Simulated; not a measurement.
## Simulated STM of 1T-ZrSSe, 2 layers, AB

What would an STM show on 1T-ZrSSe, 2 layers, AB at several biases?

Program: an electronic-structure code. Level of theory: plane-wave DFT, r2SCAN-D4, built-in PAW, in the first sound run; inputs show where later runs differ. Results are calculated unless marked as measured.

## Step 1: Starting point

The cell holds 6 atoms: 2 Se, 2 Zr and 2 S. Its edges and angles: a = 3.740 Å, b = 3.740 Å, c = 26.655 Å, α = 90.0°, β = 90.0°, γ = 120.0°. Vacuum lies along c.

## Step 2: Relaxing the slab

The structure is relaxed first, because levels and dipoles at a surface follow the positions of the outer atoms.

input.yaml reads:

```yaml
crystal:
  lattice:
    - [3.74, 0.0, 0.0]
    - [-1.87, 3.2389350102, 0.0]
    - [0.0, 0.0, 26.6545155593]
  atoms:
    - { symbol: Se, position: [0.6666666667, 0.3333333333, 0.3188953099] }
    - { symbol: Zr, position: [0.0, 0.0, 0.3854761756] }
    - { symbol: S, position: [0.3333333333, 0.6666666667, 0.4427864297] }
    - { symbol: Se, position: [0.0, 0.0, 0.5572135703] }
    - { symbol: Zr, position: [0.3333333333, 0.6666666667, 0.623794436] }
    - { symbol: S, position: [0.6666666667, 0.3333333333, 0.6811046901] }
kpoints:
  mp_grid: { grid: [9, 9, 1] }
hamiltonian:
  xc: r2scan
  dispersion: d4
scf:
  occupations: { method: fermi_dirac, width: 0.05 }
  convergence: { dr2_threshold: 1.0e-08 }
efield:
  axis: 3
  dipole_correction: true
  ramp_position: 0.97
  ramp_width: 0.06
relax:
  f_tol: 0.015
  max_steps: 90
output:
  write_potential: true
  write_density: true
  volumetric_format: npy
```

Command:

```
$ dft run input.yaml --threads 4 --pin off --max-ram 6144MiB --backend cpu --events-out ev --progress --plain --runs-dir out
```

Numbers of over 12 decimals in the logs are rounded to 6 here.

Log:

```text
Engine: dft, aarch64-unknown-linux-gnu
Pseudopotentials: kind: paw
Pseudopotential: Se, paw, valence charge 16, recommended cutoff 500 eV (meta_gga), Se.paw
Pseudopotential: Zr, paw, valence charge 12, recommended cutoff 500 eV (meta_gga), Zr.paw
Pseudopotential: S, paw, valence charge 6, recommended cutoff 500 eV (meta_gga), S.paw
Functional definition: r2SCAN
  parameter k0 = 0.174
  parameter k1 = 0.065
  parameter a1 = 4.9479
  exchange = r2scan_x(k0 = k0, k1 = k1, a1 = a1)
  correlation = r2scan_c
Crystal: 6 atoms, lattice volume = 322.883 Å³
Basis set: ecut = 500 eV, 8149 PW (Γ), exchange–correlation on 120×120×800 points (64 copies of the dense FFT grid, shifted against one another)
Bands: 41, of which v1, the nominal top of the filled ones, is band 34 counted from 1 (33 counted from 0)
Symmetry: 6 space group operations
Space group: P3m1 (ITA 156), of the structure as read, at distance tolerance 6.9e-5 Å
k-points: 12 of 81 (time reversal used)
Non-local potential: Se, projectors of the file, l = 0: 2, l = 1: 2, l = 2: 3, l = 3: 1
Non-local potential: Zr, projectors of the file, l = 0: 3, l = 1: 2, l = 2: 2, l = 3: 2
Non-local potential: S, projectors of the file, l = 0: 2, l = 1: 2, l = 2: 2
PAW form: soft (Blöchl's): semilocal exchange-correlation on the pseudo side does not see the compensation charge
PAW frozen core: Se, regenerated for the run's functional (the file was generated under x = pbe(κ = 0.804, μ = 0.219515), c = pbe(β = 0.066725))
PAW frozen core: Zr, regenerated for the run's functional (the file was generated under x = pbe(κ = 0.804, μ = 0.219515), c = pbe(β = 0.066725))
PAW frozen core: S, regenerated for the run's functional (the file was generated under x = pbe(κ = 0.804, μ = 0.219515), c = pbe(β = 0.066725))
PAW one-centre angular grid: Se, 590 points (default); XC on 160 Gauss nodes
PAW one-centre angular grid: Zr, 590 points (default); XC on 160 Gauss nodes
PAW one-centre angular grid: S, 302 points (default); XC on 160 Gauss nodes
Initial density: superposition of atomic densities (neutral atoms: chi_scale 0, normalization atom), corrected by the library's trained network
Initial wavefunctions: pseudopotential atomic-orbital guess
Functional: x = r2scan, c = r2scan; τ floored in thin density (d = 2e-4 eV/Å³)
SCF iter   1: F=—  HF=-21168.030198 eV  |F-HF|=—  |Δ(HF+E_count)|=         —  Δρ=7.01e-3  dr2=5.99e-1  dr2_τ=5.06e-2  ethr=1.77e-3  p=-0.026 e·Å  D=-1.48e-2 V/Å  ΔV_dip=0.39 eV  dr2_dipole=6.30e-2  V_vac-E_F(+/−)=5.76/5.37 eV  ⟨swp⟩=6.6  Hψ=1905  notcnv=0
efield: sawtooth ramp at fractional position 0.9700 (set: `efield.ramp_position`, or a place that a band, a saddle search or an elastic batch's reference lends), width 0.0600; the density the first Hamiltonian is built on has a dipole p = -0.026 e·Å; the dipole correction subtracts the counter field D = -1.48e-2 V/Å, which shifts the + side's vacuum level by +0.39 eV against the − side's; the planar-averaged density in the ramp window peaks in size at 1.9e-5 e/Å³
preconditioner: auto → Resta (q_TF=auto, 2.104 Å⁻¹)  ε∞=3.3  [insulator: Δε(μ)=0.670 eV  Ē_g=7.663 eV  σ=0.050 eV  W_gap=1.00  n_scr=58 (ndim 8)  ℏωp=11.7 eV  f_vac=0.522  D(μ)=0.00/eV (n_scr^D=0)  ε∞_Penn≈3.3  vacuum switching on, ρ_ref=4.3e-3 e/Å³]
SCF iter   2: F=—  HF=-21168.003385 eV  |F-HF|=—  |Δ(HF+E_count)|=   2.68e-2  Δρ=3.50e-3  dr2=1.78e-1  dr2_τ=1.71e-2  ethr=8.81e-4  p=0.045 e·Å  D=2.51e-2 V/Å  ΔV_dip=-0.67 eV  dr2_dipole=8.11e-2  V_vac-E_F(+/−)=5.43/6.10 eV  ⟨swp⟩=3.0  Hψ=784  notcnv=0  defer=14
preconditioner: auto → LDOS  [insulator: Δε(μ)=0.182 eV  Ē_g=7.378 eV  σ=0.050 eV  W_gap=0.68  n_scr=58 (ndim 8)  ℏωp=11.7 eV  f_vac=0.523  D(μ)=0.40/eV (n_scr^D=4)  ε∞_Penn≈3.5  β→1.0]
SCF iter   3: F=—  HF=-21167.989724 eV  |F-HF|=—  |Δ(HF+E_count)|=   1.37e-2  Δρ=1.36e-3  dr2=1.35e-2  dr2_τ=1.05e-3  ethr=2.61e-4  p=-0.008 e·Å  D=-4.61e-3 V/Å  ΔV_dip=0.12 eV  dr2_dipole=1.67e-3  V_vac-E_F(+/−)=5.88/5.76 eV  ⟨swp⟩=2.2  Hψ=656  notcnv=0  defer=14
SCF iter   4: F=—  HF=-21167.989047 eV  |F-HF|=—  |Δ(HF+E_count)|=   6.76e-4  Δρ=8.38e-4  dr2=7.34e-3  dr2_τ=1.89e-4  ethr=1.99e-5  p=0.005 e·Å  D=2.99e-3 V/Å  ΔV_dip=-0.08 eV  dr2_dipole=1.20e-3  V_vac-E_F(+/−)=5.73/5.81 eV  ⟨swp⟩=2.2  Hψ=813  notcnv=0  defer=11
SCF iter   5: F=—  HF=-21167.988329 eV  |F-HF|=—  |Δ(HF+E_count)|=   7.18e-4  Δρ=3.33e-4  dr2=9.52e-4  dr2_τ=1.73e-5  ethr=1.08e-5  p=0.001 e·Å  D=4.37e-4 V/Å  ΔV_dip=-0.01 eV  dr2_dipole=1.95e-4  V_vac-E_F(+/−)=5.78/5.79 eV  ⟨swp⟩=2.0  Hψ=614  notcnv=0  defer=11
SCF iter   6: F=—  HF=-21167.988365 eV  |F-HF|=—  |Δ(HF+E_count)|=   3.53e-5  Δρ=1.41e-4  dr2=3.40e-4  dr2_τ=8.76e-6  ethr=1.40e-6  p=-0.000 e·Å  D=-1.73e-4 V/Å  ΔV_dip=0.00 eV  dr2_dipole=6.73e-5  V_vac-E_F(+/−)=5.80/5.80 eV  ⟨swp⟩=2.0  Hψ=633  notcnv=0  defer=11
SCF iter   7: F=—  HF=-21167.988328 eV  |F-HF|=—  |Δ(HF+E_count)|=   3.63e-5  Δρ=3.84e-5  dr2=2.76e-5  dr2_τ=3.79e-7  ethr=5.01e-7  p=-0.002 e·Å  D=-9.52e-4 V/Å  ΔV_dip=0.03 eV  dr2_dipole=1.30e-5  V_vac-E_F(+/−)=5.81/5.79 eV  ⟨swp⟩=2.0  Hψ=598  notcnv=0  defer=11
SCF iter   8: F=—  HF=-21167.988324 eV  |F-HF|=—  |Δ(HF+E_count)|=   4.18e-6  Δρ=2.30e-5  dr2=7.68e-6  dr2_τ=9.52e-8  ethr=4.06e-8  p=-0.002 e·Å  D=-1.19e-3 V/Å  ΔV_dip=0.03 eV  dr2_dipole=3.03e-6  V_vac-E_F(+/−)=5.82/5.78 eV  ⟨swp⟩=2.2  Hψ=679  notcnv=0  defer=11
SCF iter   9: F=—  HF=-21167.988262 eV  |F-HF|=—  |Δ(HF+E_count)|=   6.21e-5  Δρ=8.77e-6  dr2=1.10e-6  dr2_τ=3.14e-8  ethr=1.13e-8  p=-0.002 e·Å  D=-1.38e-3 V/Å  ΔV_dip=0.04 eV  dr2_dipole=1.15e-7  V_vac-E_F(+/−)=5.82/5.78 eV  ⟨swp⟩=2.0  Hψ=623  notcnv=0  defer=11
SCF iter  10: F=—  HF=-21167.988262 eV  |F-HF|=—  |Δ(HF+E_count)|=   1.78e-7  Δρ=3.25e-6  dr2=5.12e-8  dr2_τ=1.59e-9  ethr=1.62e-9  p=-0.003 e·Å  D=-1.44e-3 V/Å  ΔV_dip=0.04 eV  dr2_dipole=3.64e-10  V_vac-E_F(+/−)=5.82/5.78 eV  ⟨swp⟩=2.0  Hψ=642  notcnv=0  defer=11
SCF iter  11: F=-21167.988262 eV  HF=-21167.988262 eV  |F-HF|=3.29e-9  |Δ(HF+E_count)|=   2.06e-9  Δρ=1.14e-6  dr2=6.52e-9  dr2_τ=2.58e-10  ethr=1.47e-11  p=-0.003 e·Å  D=-1.44e-3 V/Å  ΔV_dip=0.04 eV  dr2_dipole=1.08e-9  V_vac-E_F(+/−)=5.82/5.78 eV  ⟨swp⟩=9.6  Hψ=3255  notcnv=0
SCF 1 converged in 11 iterations: F = -21167.988262 eV  dr2 = 6.52e-9
  greatest PAW one-centre occupation: 1.000 electrons in one spin orbital (limit 2), on the Se atom at site 0 (counted from 0), in its partial waves of l = 2
relax step   1: F+E_penalty+E_count = -21167.98826188 eV  Δ(F+E_penalty+E_count) = +0.000e0 eV  max|allowed force component| = 1.649e0 eV/Å  Δτ_max = 0.0000 Å  (11 SCF iters, accepted)
[...]
preconditioner: auto → Resta (q_TF=auto, 2.104 Å⁻¹)  ε∞=3.2  [insulator: Δε(μ)=0.950 eV  Ē_g=7.806 eV  σ=0.050 eV  W_gap=1.00  n_scr=58 (ndim 8)  ℏωp=11.7 eV  f_vac=0.537  D(μ)=0.00/eV (n_scr^D=0)  ε∞_Penn≈3.2  vacuum switching on, ρ_ref=4.4e-3 e/Å³]
SCF iter   2: F=—  HF=-21168.479552 eV  |F-HF|=—  |Δ(HF+E_count)|=   3.30e-3  Δρ=2.26e-4  dr2=1.18e-4  dr2_τ=6.76e-6  ethr=5.40e-7  p=0.012 e·Å  D=6.79e-3 V/Å  ΔV_dip=-0.18 eV  dr2_dipole=6.08e-6  V_vac-E_F(+/−)=5.63/5.81 eV  ⟨swp⟩=2.3  Hψ=1000  notcnv=0  defer=11
SCF iter   3: F=—  HF=-21168.479581 eV  |F-HF|=—  |Δ(HF+E_count)|=   2.83e-5  Δρ=9.94e-5  dr2=3.94e-5  dr2_τ=1.90e-6  ethr=1.73e-7  p=0.013 e·Å  D=7.34e-3 V/Å  ΔV_dip=-0.20 eV  dr2_dipole=9.88e-6  V_vac-E_F(+/−)=5.62/5.82 eV  ⟨swp⟩=2.2  Hψ=660  notcnv=0  defer=11
SCF iter   4: F=—  HF=-21168.479592 eV  |F-HF|=—  |Δ(HF+E_count)|=   1.18e-5  Δρ=2.50e-5  dr2=9.15e-6  dr2_τ=2.31e-7  ethr=5.79e-8  p=0.012 e·Å  D=6.90e-3 V/Å  ΔV_dip=-0.18 eV  dr2_dipole=8.15e-7  V_vac-E_F(+/−)=5.63/5.81 eV  ⟨swp⟩=2.0  Hψ=698  notcnv=0  defer=11
SCF iter   5: F=—  HF=-21168.479525 eV  |F-HF|=—  |Δ(HF+E_count)|=   6.72e-5  Δρ=1.09e-5  dr2=1.08e-6  dr2_τ=3.06e-8  ethr=1.35e-8  p=0.012 e·Å  D=6.98e-3 V/Å  ΔV_dip=-0.19 eV  dr2_dipole=5.36e-10  V_vac-E_F(+/−)=5.63/5.81 eV  ⟨swp⟩=2.2  Hψ=615  notcnv=0  defer=11
SCF iter   6: F=—  HF=-21168.479525 eV  |F-HF|=—  |Δ(HF+E_count)|=   8.61e-8  Δρ=4.69e-6  dr2=1.07e-7  dr2_τ=5.78e-9  ethr=1.59e-9  p=0.012 e·Å  D=6.99e-3 V/Å  ΔV_dip=-0.19 eV  dr2_dipole=1.61e-9  V_vac-E_F(+/−)=5.63/5.81 eV  ⟨swp⟩=2.2  Hψ=651  notcnv=0  defer=11
SCF iter   7: F=—  HF=-21168.479525 eV  |F-HF|=—  |Δ(HF+E_count)|=   4.80e-8  Δρ=2.02e-6  dr2=2.63e-8  dr2_τ=1.93e-9  ethr=1.57e-10  p=0.012 e·Å  D=6.99e-3 V/Å  ΔV_dip=-0.19 eV  dr2_dipole=1.92e-10  V_vac-E_F(+/−)=5.63/5.81 eV  ⟨swp⟩=2.2  Hψ=669  notcnv=0  defer=11
SCF iter   8: F=-21168.479525 eV  HF=-21168.479525 eV  |F-HF|=2.53e-9  |Δ(HF+E_count)|=   8.70e-9  Δρ=4.10e-7  dr2=1.05e-9  dr2_τ=6.19e-11  ethr=1.47e-11  p=0.012 e·Å  D=6.99e-3 V/Å  ΔV_dip=-0.19 eV  dr2_dipole=3.40e-12  V_vac-E_F(+/−)=5.63/5.81 eV  ⟨swp⟩=9.0  Hψ=3184  notcnv=0
SCF 4 converged in 8 iterations: F = -21168.479525 eV  dr2 = 1.05e-9
relax step   4: F+E_penalty+E_count = -21168.47952534 eV  Δ(F+E_penalty+E_count) = -1.548e-4 eV  max|allowed force component| = 1.466e-2 eV/Å  Δτ_max = 0.0091 Å  (8 SCF iters, accepted)
NSCF: frozen V_eff on 12 k-points
the band table was solved once a step of the walk had ended and its energy, with any forces and stress, was formed, with the checks that follow a solve (2462 applications of the Hamiltonian). They found nothing against the state; the energy, forces and stress were not computed again (output.eigenvalues in the input reference)
iter 1 solved again at ethr=1.54e-12 eV; its pass at ethr=3.10e-3 eV (dr2=1.05e-9 eV) is discarded
SCF iter   1: F=—  HF=-21168.479525 eV  |F-HF|=—  |Δ(HF+E_count)|=         —  Δρ=4.10e-7  dr2=1.05e-9  dr2_τ=6.19e-11  ethr=1.54e-12  p=0.012 e·Å  D=6.99e-3 V/Å  ΔV_dip=-0.19 eV  dr2_dipole=3.39e-12  V_vac-E_F(+/−)=5.63/5.81 eV  ⟨swp⟩=2.2  Hψ=2196  notcnv=0
efield: sawtooth ramp at fractional position 0.9700 (kept from the solve that this one continues, or follows in the run), width 0.0600; the density the first Hamiltonian is built on has a dipole p = 0.012 e·Å; the dipole correction subtracts the counter field D = 6.99e-3 V/Å, which shifts the + side's vacuum level by -0.19 eV against the − side's; the planar-averaged density in the ramp window peaks in size at 1.2e-6 e/Å³
preconditioner: auto → Resta (q_TF=auto, 2.104 Å⁻¹)  ε∞=3.2  [insulator: Δε(μ)=0.959 eV  Ē_g=7.806 eV  σ=0.050 eV  W_gap=1.00  n_scr=58 (ndim 8)  ℏωp=11.7 eV  f_vac=0.537  D(μ)=0.00/eV (n_scr^D=0)  ε∞_Penn≈3.2  vacuum switching on, ρ_ref=4.4e-3 e/Å³]
SCF iter   2: F=-21168.479525 eV  HF=-21168.479525 eV  |F-HF|=1.47e-9  |Δ(HF+E_count)|=   1.32e-9  Δρ=2.66e-7  dr2=5.15e-10  dr2_τ=9.49e-12  ethr=1.54e-12  p=0.012 e·Å  D=6.99e-3 V/Å  ΔV_dip=-0.19 eV  dr2_dipole=5.01e-12  V_vac-E_F(+/−)=5.63/5.81 eV  ⟨swp⟩=7.8  Hψ=2623  notcnv=0
SCF 5 converged in 2 iterations: F = -21168.479525 eV  dr2 = 5.15e-10
NSCF: frozen V_eff on 12 k-points
the band table was solved once a step of the walk had ended and its energy, with any forces and stress, was formed, with the checks that follow a solve (2130 applications of the Hamiltonian). They found nothing against the state; the energy, forces and stress were not computed again (output.eigenvalues in the input reference)
WARN: The output density's exchange-correlation potential varies sharply where the density is thin. Do not read a vacuum level from v_tot or v_xc, or from such a field of the output density. On a cell that repeats whose density bears no net charge and no dipole along the vacuum's axis use v_es (v_loc + v_h of the components); under efield.dipole_correction with no amplitude use v_es + v_field, which holds any externa [...]
SCF converged after 2 iterations
Free energy (F): -21168.479525 eV
Harris-Foulkes:  -21168.479525 eV  (|F-HF|=1.47e-9)
Internal energy: -21168.479518 eV  (E = F + TS)
E sigma→0 (E₀):  -21168.479522 eV
Entropy (-TS):   -0.000007 eV (-0.001 meV/atom)
Fermi energy:    0.556573 eV
Dipole field:    D = 0.006989 V/Å  (p = 0.012471 e·Å, saw-weighted, corrected)
Work function:   Φ+ = 5.6258 eV   Φ− = 5.8121 eV
Levels:          The Fermi level and band energies are counted from a zero that moves with the ramp; work functions are not
--- Per-component energies (eV) ---
  E_band       = -1641.256924
  E_kinetic    = 1114.964895
  E_local      = -56437.970091  (includes V_loc(G=0)·N_el)
  E_nonlocal   = -980.630662
  E_hartree    = 27598.739687
  E_xc         = -693.698690
  E_vxc        = -825.120946  (∫ρ·V_xc dr)
  E_paw        = -11008.410060  (= ΣΔE_a)
  E_vpaw       = 245.643325  (= ΣTr[D̂ρ^β])
  E_aug_tail   = -0.000396  (compensation charges beyond the density's cutoff)
  E_vtau       = 44.192040  (kinetic-family band-sum trace: ∫τ·v_τ [+ j·A + Jᵃ·Aᵃ] dr)
  E_efield     = 0.000044  (sawtooth field / dipole correction)
  E_vefield    = 0.188908  (∫n·V_field dr)
  E_ewald      = 19243.092735
  E_disp       = -0.488422  (pairwise vdW)
  E_core_change = -4.078557  (= ΣΔE_core)
  E_smearing   = -0.000007  (= −TS)
  E_closure    = -0.000000  (closes the sum)
  Σ components = -21168.479525   (vs F -21168.479525, Δ=0.00e0)
--- Forces (eV/Å), atoms counted from 1 ---
  atom   1  Se     0.00000000     0.00000000     0.00561277
  atom   2  Zr     0.00000000    -0.00000000    -0.01170140
  atom   3  S      0.00000000    -0.00000000     0.00797162
  atom   4  Se    -0.00000000     0.00000000     0.00492609
  atom   5  Zr     0.00000000    -0.00000000    -0.01467295
  atom   6  S      0.00000000    -0.00000000     0.00784891
  max |Σ_I F_I| component: 1.49e-5 eV/Å
--- Band table (eV; the first three rows and the last of 12) ---
  k-point 0: bands = [... 30 lower, -0.0144, -0.0144, 0.1038, 0.1038, 1.5963, 1.5963, 1.6978, 1.6978, ... 3 higher]
  k-point 1: bands = [... 30 lower, -0.7391, -0.3680, -0.3573, -0.2366, 1.6783, 1.7884, 2.0094, 2.1146, ... 3 higher]
  k-point 2: bands = [... 30 lower, -0.8275, -0.7041, -0.6960, -0.4446, 1.4841, 1.6413, 2.6325, 2.7423, ... 3 higher]
  k-point 11: bands = [... 30 lower, -2.0978, -1.8745, -1.7321, -1.6699, 2.3394, 2.4232, 2.9096, 2.9843, ... 3 higher]
--- Relaxed structure (4 steps of the walk, 4 accepted, 0 SCFs on fresh bases) ---
  F+E_penalty+E_count = -21168.47952534 eV   max|allowed force component| = 1.466e-2 eV/Å
  atoms:
    - { symbol: Se, position: [0.666667, 0.333333, 0.326338] }
    - { symbol: Zr, position: [1.590436779811933e-18, 4.544105085176875e-19, 0.386968] }
    - { symbol: S, position: [0.333333, 0.666667, 0.438780] }
    - { symbol: Se, position: [4.416155940989289e-18, 1.261758840282657e-18, 0.561357] }
    - { symbol: Zr, position: [0.333333, 0.666667, 0.622007] }
    - { symbol: S, position: [0.666667, 0.333333, 0.673821] }
```

The job ended after 3.1 min (4 threads of Arm Neoverse N1, shared host; peak memory 1.4 GiB).

Step by step:

| step | energy less that of the first step (eV) | largest force component (eV/Å) |
| --- | --- | --- |
| 1 | 0.0000 | 1.6492 |
| 2 | -0.4529 | 0.5350 |
| 3 | -0.4911 | 0.0455 |
| 4 | -0.4913 | 0.0147 |

The run keeps the 6 symmetry operations that it works with, so distortions that break them were not tested.

The atoms that moved most (Å):

| atom | dx | dy | dz | length |
| --- | --- | --- | --- | --- |
| Se1 | 0.000 | 0.000 | 0.198 | 0.198 |
| S6 | 0.000 | 0.000 | -0.194 | 0.194 |
| Se4 | 0.000 | 0.000 | 0.110 | 0.110 |
| S3 | 0.000 | 0.000 | -0.107 | 0.107 |
| Zr5 | 0.000 | 0.000 | -0.048 | 0.048 |
| Zr2 | 0.000 | 0.000 | 0.040 | 0.040 |

The relaxed structure:

```xyz
6
Lattice="3.7400 0.0000 0.0000 -1.8700 3.2389 0.0000 0.0000 0.0000 26.6545" Properties=species:S:1:pos:R:3
Se    1.8700    1.0796    8.6984
Zr    0.0000    0.0000   10.3145
S     0.0000    2.1593   11.6955
Se    0.0000    0.0000   14.9627
Zr    0.0000    2.1593   16.5793
S     1.8700    1.0796   17.9604
```

This step gave:

| Item | Value |
| --- | --- |
| dipole along the normal | 0.01247 e·Å |
| step between the vacuum levels | -0.1863 eV |

The relaxation took 4 steps and lowered the energy by 0.49 eV; the largest force on the free atoms ends at 0.015 eV/Å.

The gap is 0.96 eV.

(Continued in part 2 of 3.)

[Logs are printed without paths, hosts, clocks, repeated set-up lines and the standing remarks that a program may print on its own settings, such as how far it seeks lower states.]

[Hosts, paths, dates, database ids (printed as entryN), source tags and the programs' standing remarks are cut or masked in the printed files.]
